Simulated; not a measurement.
# SiC/NbB2: a contact from a semiconductor to a metal

Aim: where the metal's Fermi level sits in the semiconductor's gap in SiC/NbB2, and what the stack passes. The semiconductor is SiC zinc blende(111), undoped, with its far face capped by hydrogen, and the metal is NbB2 AlB2(0001), in direct contact. After relaxation the nearest pair at the metal is B–Si at 2.89 Å, at a slant, too long for a bond. The common net has a side of 3.097 Å, which strains the semiconductor by +0.0 % and the metal by -0.4 %, against typed lattice constants near PBE's. The first steps treat the bulk crystals alone.

Method: PBE DFT, plane waves, PAW files, in the first sound run; inputs show where later runs differ.

Most raw output is cut from this account.

### 1. Starting point

It takes space group F-43m (No. 216, cubic). Conventional cell: a = 4.380 Å, b = 4.380 Å, c = 4.380 Å, α = 90.00°, β = 90.00°, γ = 90.00°. Nearest to Si lie 4 C at 1.90 Å. C has 4 Si at 1.90 Å nearest. Farther neighbours are not listed.

### 2. Layer spacing of the electrode, 6 atoms, electrode SiC zinc blende(111)

The electrode is held to the junction's net and relaxed along the normal; its spacing is used for the ideal lead layers.

input.yaml reads:

```yaml
crystal:
  lattice:
    - [3.097, 0.0, 0.0]
    - [-1.5485, 2.6820806755, 0.0]
    - [0.0, 0.0, 7.5866014998]
  atoms:
    - { symbol: Si, position: [0.0, 0.0, 0.0] }
    - { symbol: C, position: [0.0, 0.0, 0.25] }
    - { symbol: Si, position: [0.3333333333, 0.6666666667, 0.3333333333] }
    - { symbol: C, position: [0.3333333333, 0.6666666667, 0.5833333333] }
    - { symbol: Si, position: [0.6666666667, 0.3333333333, 0.6666666667] }
    - { symbol: C, position: [0.6666666667, 0.3333333333, 0.9166666667] }
kpoints:
  mp_grid: { grid: [12, 12, 4] }
scf:
  occupations: { method: fermi_dirac, width: 0.1 }
  max_iter: 150
hamiltonian:
  xc: pbe
relax:
  f_tol: 0.01
  max_steps: 40
  cell: { fix: [a, b, angles] }
```

Started as:

```console
> dft run input.yaml --threads 4 --pin off --max-ram 10240MiB --backend cpu --events-out ev --progress --plain --runs-dir out
```

The job ended after 5.9 s (4 threads of Arm Neoverse V2, shared host; peak memory 0.43 GiB).

Little changed from the start: no atom moved by 0.005 Å and no cell edge by 0.1 %.

This step gave:

| Item | Value |
| --- | --- |
| free energy | -2661.4807 eV |
| Fermi energy | 10.07 eV |
| pressure | -0.01165 GPa |

### 3. Layer spacing of the electrode, 3 atoms, electrode NbB2 AlB2(0001)

System of this step: NbB2. Symmetry: P6/mmm, No. 191, hexagonal system. Conventional cell: a = 3.097 Å, b = 3.097 Å, c = 3.330 Å, α = 90.00°, β = 90.00°, γ = 120.00°. Nearest to Nb lie 12 B at 2.44 Å. B has 3 B at 1.79 Å and 6 Nb at 2.44 Å nearest. Farther neighbours are not listed.

input.yaml, the sections that differ from step 2:

```yaml
crystal:
  lattice:
    - [3.097, 0.0, 0.0]
    - [-1.5485, 2.6820806755, 0.0]
    - [0.0, 0.0, 3.3297144695]
  atoms:
    - { symbol: Nb, position: [0.0, 0.0, 0.0] }
    - { symbol: B, position: [0.3333333333, 0.6666666667, 0.5] }
    - { symbol: B, position: [0.6666666667, 0.3333333333, 0.5] }
kpoints:
  mp_grid: { grid: [12, 12, 9] }
# scf, hamiltonian, relax: as in step 2
```

Wall time 2.1 s (4 threads); peak memory 0.34 GiB; 7.3 s of CPU time.

Relaxation path:

| step | energy less that of the first step (eV) | largest force component (eV/Å) | pressure (GPa) | volume (Å³) |
| --- | --- | --- | --- | --- |
| 1 | 0.0000 | 0.0000 | 2.16 | 27.66 |
| 2 | -0.0003 | 0.0000 | 0.90 | 27.79 |
| 3 | -0.0004 | 0.0000 | 1.18 | 27.76 |
| 4* | -0.0005 | 0.0000 | 1.19 | 27.76 |

Relaxation steps marked * repeat the geometry before them on a plane-wave basis chosen anew for their cell, so energy and pressure can jump there.

Forces are held to the 24 operations that the run works with; a distortion that breaks them can't arise in this run.

| conventional cell, symmetrised | before | after | change |
| --- | --- | --- | --- |
| a (Å) | 3.097 | 3.097 | -0.0 % |
| b (Å) | 3.097 | 3.097 | -0.0 % |
| c (Å) | 3.330 | 3.342 | +0.4 % |
| volume (Å³/atom) | 9.22 | 9.25 | +0.4 % |

The relaxed structure:

```cif
data_structure
_symmetry_space_group_name_H-M 'P 1'
_symmetry_Int_Tables_number 1
_cell_length_a 3.0970
_cell_length_b 3.0970
_cell_length_c 3.3416
_cell_angle_alpha 90.000
_cell_angle_beta 90.000
_cell_angle_gamma 120.000
_cell_volume 27.76
loop_
_atom_site_label
_atom_site_type_symbol
_atom_site_fract_x
_atom_site_fract_y
_atom_site_fract_z
_atom_site_occupancy
Nb1 Nb 0.00000 0.00000 0.00000 1
B2 B 0.33333 0.66667 0.50000 1
B3 B 0.66667 0.33333 0.50000 1
```

Numbers from this step:

```
free energy  : -4866.3234 eV
Fermi energy : 18.39 eV
pressure     : 1.190 GPa
```

### 4. Relaxing the interfaces

System of this step: SiC/NbB2. The cell holds 21 atoms: 6 C, 6 Si, 6 B, 2 Nb and 1 H. Cell: a = 3.097 Å, b = 3.097 Å, c = 37.059 Å, α = 90.0°, β = 90.0°, γ = 120.0°. Vacuum lies along c.

The bonds at the contact set its dipole, and with it the barrier heights, so the interface is relaxed first in a short slab. The dipole correction removes the field between the unlike outer faces.

input.yaml reads:

```yaml
crystal:
  lattice:
    - [3.097, 0.0, 0.0]
    - [-1.5485, 2.6820806755, 0.0]
    - [0.0, 0.0, 37.0593311886]
  atoms:
    - { symbol: C, position: [0.0, 0.0, 0.2158700587] }
    - { symbol: Si, position: [0.33333333, 0.66666667, 0.2329296432] }
    - { symbol: C, position: [0.33333333, 0.66666667, 0.2841083967] }
    - { symbol: Si, position: [0.66666667, 0.33333333, 0.3011679812] }
    - { symbol: C, position: [0.66666667, 0.33333333, 0.3523467347] }
    - { symbol: Si, position: [0.0, 0.0, 0.3694063192] }
    - { symbol: C, position: [0.0, 0.0, 0.4212151333] }
    - { symbol: Si, position: [0.33333333, 0.66666667, 0.4382747177] }
    - { symbol: C, position: [0.33333333, 0.66666667, 0.4894534712] }
    - { symbol: Si, position: [0.66666667, 0.33333333, 0.5065130557] }
    - { symbol: C, position: [0.66666667, 0.33333333, 0.5576918092] }
    - { symbol: Si, position: [0.0, 0.0, 0.5747513937] }
    - { symbol: B, position: [0.33333333, 0.66666667, 0.6044335268] }
    - { symbol: B, position: [0.66666667, 0.33333333, 0.6044335268] }
    - { symbol: Nb, position: [0.0, 0.0, 0.6493576304] }
    - { symbol: B, position: [0.33333333, 0.66666667, 0.694281734] }
    - { symbol: B, position: [0.66666667, 0.33333333, 0.694281734] }
    - { symbol: Nb, position: [0.0, 0.0, 0.7392058376] }
    - { symbol: B, position: [0.33333333, 0.66666667, 0.7841299413] }
    - { symbol: B, position: [0.66666667, 0.33333333, 0.7841299413] }
    - { symbol: H, position: [0.0, 0.0, 0.1861879257] }
kpoints:
  mp_grid: { grid: [8, 8, 1] }
scf:
  occupations: { method: fermi_dirac, width: 0.1 }
  max_iter: 150
hamiltonian:
  xc: pbe
efield:
  axis: 3
  dipole_correction: true
relax:
  f_tol: 0.04
  max_steps: 60
output:
  forces: true
```

It took 54 s on 4 threads; peak memory 0.84 GiB; 3.5 min of CPU time.

The steps of the relaxation:

| step | energy less that of the first step (eV) | largest force component (eV/Å) |
| --- | --- | --- |
| 1 | 0.0000 | 4.5867 |
| 2 | -0.8238 | 2.4838 |
| 3 | -1.5544 | 1.6109 |
| 4 | -2.4081 | 1.3940 |
| 5 | -2.8487 | 1.4268 |
| 6 | -3.1521 | 0.5261 |
| 7 | -3.2793 | 0.1856 |
| 8 | -3.2875 | 0.0982 |
| 9 | -3.2882 | 0.0160 |

Forces are held to the 6 operations that the run works with; a distortion that breaks them can't arise in this run.

The atoms that moved most (Å):

| atom | dx | dy | dz | length |
| --- | --- | --- | --- | --- |
| Nb15 | 0.000 | 0.000 | 0.798 | 0.798 |
| B14 | 0.000 | 0.000 | 0.784 | 0.784 |
| B17 | 0.000 | 0.000 | 0.772 | 0.772 |
| B16 | 0.000 | 0.000 | 0.762 | 0.762 |
| Nb18 | 0.000 | 0.000 | 0.742 | 0.742 |
| B19 | 0.000 | 0.000 | 0.730 | 0.730 |
| B20 | 0.000 | 0.000 | 0.728 | 0.728 |
| B13 | 0.000 | 0.000 | 0.715 | 0.715 |

This step gave:

```yaml
free_energy: -15380.8499 eV
fermi_energy: 6.375 eV
```

The largest force component on a free atom ends at 0.016 eV/Å. At one or more of this run's solves the program warned of density in the dipole ramp over its bound, where dipole, forces and levels can be off.

### 5. The contact's transmission, atomic planes in the barrier 6, gap between the electrodes 9.92 Å

This step: PBE DFT, plane waves, PAW files; ballistic transmission by layer matching between semi-infinite leads.

System of this step: SiC/NbB2. The cell holds 39 atoms: 10 C, 10 Si, 12 B, 6 Nb and 1 H. Its edges and angles: a = 3.097 Å, b = 3.097 Å, c = 59.208 Å, α = 90.0°, β = 90.0°, γ = 120.0°. Regions: left electrode, 14 atoms (7 C and 7 Si); barrier, 6 atoms (3 C and 3 Si); right electrode, 18 atoms (12 B and 6 Nb). Vacuum lies along c.

The semiconductor is one lead and the metal the other. The lead's open channels mark its band edges against the Fermi level.

input.yaml reads:

```yaml
crystal:
  lattice:
    - [3.097, 0.0, 0.0]
    - [-1.5485, 2.6820806755, 0.0]
    - [0.0, 0.0, 59.2084469833]
  atoms:
    - { symbol: C, position: [0.66666667, 0.33333333, 0.1368048043] }
    - { symbol: Si, position: [0.0, 0.0, 0.1474808035] }
    - { symbol: C, position: [0.0, 0.0, 0.1795127718] }
    - { symbol: Si, position: [0.33333333, 0.66666667, 0.190188771] }
    - { symbol: C, position: [0.33333333, 0.66666667, 0.2222207393] }
    - { symbol: Si, position: [0.66666667, 0.33333333, 0.2328967385] }
    - { symbol: C, position: [0.66666667, 0.33333333, 0.2649287068] }
    - { symbol: Si, position: [0.0, 0.0, 0.2756047061] }
[... 27 atom lines left out ...]
    - { symbol: B, position: [0.33333333, 0.66666667, 0.8535546486] }
    - { symbol: B, position: [0.66666667, 0.33333333, 0.8535546486] }
    - { symbol: Nb, position: [0.0, 0.0, 0.8817736259] }
    - { symbol: H, position: [0.66666667, 0.33333333, 0.1182263741] }
kpoints:
  mp_grid: { grid: [12, 12, 1] }
scf:
  occupations: { method: fermi_dirac, width: 0.1 }
  max_iter: 150
hamiltonian:
  xc: pbe
efield:
  axis: 3
  dipole_correction: true
output:
  transmission:
    kmesh: [18, 18]
    e_range: [-2.5, 2.5]
    de: 0.05
    leads: [[5, 7], [29, 32]]
  dos: { projected: true, e_range: [-6, 5], de: 0.05 }
  write_potential: true
  write_density: true
  volumetric_format: npy
  elf: true
```

It took 3 min on 4 threads; peak memory 2.5 GiB; 12 min of CPU time.

Numbers from this step:

```
free energy                                         : -38081.5706 eV
Fermi energy                                        : 9.761 eV
level to which the leads are filled                 : 0 eV from the Fermi level
transmission at the Fermi level (a spin, zone mean) : 0
channels of the lower lead                          : 0
channels of the upper lead                          : 1.330
potential step in the lower lead                    : 5.2 meV
potential step in the upper lead                    : 18 meV
```

One spin. The transmission, zone mean by energy, zero at the Fermi level:

energy (eV), transmission, zone mean and a bar:
```
   -2.400      0.179 ##############################
   -2.200      0.087 ##############
   -2.000      0.082 ##############
   -1.800      0.073 ############
   -1.600      0.057 ##########
   -1.400      0.042 #######
   -1.200      0.020 ###
   -1.000      0.000 
   -0.800      0.000 
   -0.600      0.000 
   -0.400      0.000 
   -0.200      0.000 
    0.000      0.000 
    0.200      0.000 
    0.400      0.000 
    0.600      0.003 #
    0.800      0.006 #
    1.000      0.013 ##
    1.200      0.033 #####
    1.400      0.088 ###############
    1.600      0.122 ####################
    1.800      0.134 ######################
    2.000      0.075 ############
    2.200      0.094 ################
    2.400      0.100 #################
```

One spin. The open channels, zone mean by energy, zero at the Fermi level:

| energy (eV) | lower lead | upper lead |
| --- | --- | --- |
| -2.50 | 1.41 | 0.583 |
| -2.35 | 1.39 | 0.528 |
| -2.25 | 1.28 | 0.343 |
| -2.10 | 1.01 | 0.269 |
| -1.95 | 0.769 | 0.231 |
| -1.80 | 0.620 | 0.225 |
| -1.70 | 0.583 | 0.188 |
| -1.55 | 0.435 | 0.324 |
| -1.40 | 0.324 | 0.509 |
| -1.30 | 0.213 | 0.528 |
| -1.15 | 0.0648 | 0.608 |
| -1.00 | 0 | 0.756 |
| -0.90 | 0 | 0.830 |
| -0.75 | 0 | 0.904 |
| -0.60 | 0 | 1.03 |
| -0.45 | 0 | 0.997 |
| -0.35 | 0 | 1.03 |
| -0.20 | 0 | 1.27 |
| -0.05 | 0 | 1.33 |
| 0.00 | 0 | 1.33 |
| 0.05 | 0 | 1.38 |
| 0.20 | 0 | 1.55 |
| 0.35 | 0.00926 | 1.57 |
| 0.45 | 0.0278 | 1.74 |
| 0.60 | 0.0648 | 1.81 |
| 0.75 | 0.0648 | 2.03 |
| 0.90 | 0.120 | 2.02 |
| 1.00 | 0.139 | 2.03 |
| 1.15 | 0.176 | 2.03 |
| 1.30 | 0.213 | 1.85 |
| 1.40 | 0.306 | 1.81 |
| 1.55 | 0.306 | 1.70 |
| 1.70 | 0.343 | 1.75 |
| 1.80 | 0.361 | 1.73 |
| 1.95 | 0.472 | 1.78 |
| 2.10 | 0.528 | 1.66 |
| 2.25 | 0.565 | 1.90 |
| 2.35 | 0.602 | 1.92 |
| 2.50 | 0.639 | 2.10 |

Projected DOS an atom over height of the atomic layer and energy from the Fermi level. Layers: H C Si C Si C Si C Si C Si C Si C Si C Si C Si C Si B2 Nb B2 Nb B2 Nb B2 Nb B2 Nb B2 Nb; projections on atoms miss part of the total, and the computed bands can run out at the top of the range; a column is the mean of 3 neighbouring layers, the last of those left over.

Values in states/eV, 22 rows by 11 columns, each cell a mean:
```
0.25 0.25 0.33 0.28 0.35 0.30 0.32 0.30 0.41 0.33 0.31
0.27 0.29 0.34 0.28 0.32 0.26 0.34 0.35 0.39 0.33 0.39
0.23 0.30 0.39 0.33 0.38 0.27 0.27 0.32 0.43 0.36 0.76
0.18 0.15 0.19 0.16 0.19 0.16 0.29 0.56 0.62 0.36 0.71
0.15 0.16 0.16 0.13 0.16 0.15 0.23 0.63 1.07 0.69 1.06
0.05 0.10 0.13 0.11 0.13 0.10 0.15 0.59 1.09 0.63 0.72
0.03 0.08 0.08 0.07 0.08 0.08 0.17 0.55 0.73 0.48 0.88
0.01 0.05 0.06 0.05 0.06 0.06 0.11 0.37 0.79 0.51 1.07
0.00 0.02 0.03 0.03 0.03 0.02 0.10 0.32 0.78 0.43 0.82
0.00 0.00 0.01 0.01 0.01 0.02 0.22 0.35 0.60 0.37 0.80
0.00 0.00 0.00 0.00 0.00 0.03 0.22 0.31 0.47 0.31 0.82
0.00 0.00 0.00 0.00 0.00 0.01 0.02 0.16 0.33 0.20 0.76
0.10 0.11 0.08 0.14 0.07 0.11 0.05 0.17 0.18 0.11 0.42
0.20 0.32 0.23 0.37 0.22 0.34 0.28 0.49 0.18 0.09 0.17
0.28 0.57 0.39 0.56 0.39 0.51 0.29 0.33 0.21 0.13 0.37
0.34 0.65 0.42 0.59 0.44 0.62 0.34 0.38 0.33 0.20 0.53
0.33 0.62 0.46 0.62 0.45 0.63 0.38 0.30 0.45 0.31 0.51
0.34 0.63 0.49 0.61 0.46 0.60 0.45 0.50 0.71 0.53 0.59
0.30 0.61 0.48 0.57 0.49 0.59 0.46 0.61 0.78 0.69 0.60
0.34 0.47 0.36 0.45 0.38 0.46 0.40 0.56 0.85 0.73 0.58
0.34 0.35 0.33 0.39 0.31 0.39 0.37 0.38 0.50 0.46 0.41
0.42 0.33 0.32 0.37 0.33 0.40 0.34 0.35 0.39 0.40 0.34
```
Columns: height of the atomic layer (Å) from 7.94 to 50.5 (not evenly spaced); rows upwards: energy from the Fermi level (eV) from -6 to 5.

Valence density in the ca plane at fractional y = 0.333, with atoms of C and Si and B and H within 0.2 Å of it. It is the smooth field of the valence electrons, not physical close to the nuclei.

Values in e/Å³, 5 rows by 16 columns, each cell a mean:
```
0.1 0.3 0.4 0.5 1.0 0.3 0.3 0.6 0.3 0.3 0.6 0.4 0.3 0.5 0.5 0.3
0.1 0.2 0.2 0.9 1.6 0.4 0.3 0.5 0.3 0.3 0.6 0.5 0.3 0.5 0.5 0.2
0.1 0.3 0.4 0.5 1.0 0.3 0.3 0.6 0.3 0.3 0.6 0.4 0.3 0.5 0.5 0.3
0.3 0.3 0.4 0.2 0.4 0.2 0.2 0.4 0.5 0.6 0.5 0.4 0.6 0.4 0.4 0.7
0.3 0.3 0.4 0.1 0.3 0.2 0.2 0.4 0.5 0.6 0.4 0.4 0.7 0.4 0.4 0.7
```
Columns run along c (16.0 Å, from fractional 0.45 to 0.72 of the cell), rows up along a (3.1 Å). Atoms in or near the plane, at fractional coordinates: Si at (0.49, 0.67), C at (0.52, 0.67), B at (0.57, 0.67), B at (0.63, 0.67), B at (0.68, 0.67).

Electrostatic potential energy in the ca plane at fractional y = 0.333, with atoms of C and Si and B and H within 0.2 Å of it. With pseudopotentials it is smooth inside the atoms' cores, unlike the true potential.

Values in eV, 5 rows by 16 columns, each cell a mean:
```
 14  14  14  14  13  13   9  -4   3  12  10  10   6 -21   2  -8
 14  14  14  14  13  13 -13 -31 -10  13  12  11  -2 -44 -11 -40
 14  14  14  14  13  13   9  -5   3  12  10   9   5 -22   2  -9
 14  14  14  14  14  13  13  10   2   9   4   5  10   7  11   6
 14  14  14  14  14  13  13  10   2   9   4   5  10   8  11   5
```
Columns run along c (16.0 Å, from fractional 0.01 to 0.28 of the cell; values clipped at the 3rd and 97th percentile), rows up along a (3.1 Å). Atoms in or near the plane, at fractional coordinates: C at (0.14, 0.67), Si at (0.23, 0.67), C at (0.26, 0.67), H at (0.12, 0.67).

ELF in the ca plane at fractional y = 0.333, with atoms of C and Si and B and H within 0.2 Å of it. It is the smooth field of the valence electrons, not physical close to the nuclei.

Ten even steps from '0' (0.01) to '9' (0.91), each cell a mean:
```
41136874467899632478875222367775222357775222
10024322698557621463256433563246433564246433
00012132698216511340026544661026534661026533
10024432598668621464356433564356423564356422
42236875456799632478874211357774211257775211
73346885212566543456763233236653233236653233
84356775101244444455652244235552244235552244
73346885223577543467763233246753233246763233
```
Columns run along c (16.0 Å, from fractional 0.45 to 0.72 of the cell), rows up along a (3.1 Å). Atoms in or near the plane, at fractional coordinates: Si at (0.49, 0.67), C at (0.52, 0.67), B at (0.57, 0.67), B at (0.63, 0.67), B at (0.68, 0.67).

The semiconductor's channels close between -1.10 and +0.30 eV. In the worse lead the potential repeats within 18 meV, which the program lets pass. At one or more of this run's solves the program warned of density in the dipole ramp over its bound, where dipole, forces and levels can be off.

(Continued in part 2 of 2.)

[Logs are printed without paths, hosts, clocks, repeated set-up lines and the standing remarks that a program may print on its own settings, such as how far it seeks lower states.]

[Hosts, paths, dates, database ids (printed as entryN), source tags and the programs' standing remarks are cut or masked in the printed files.]
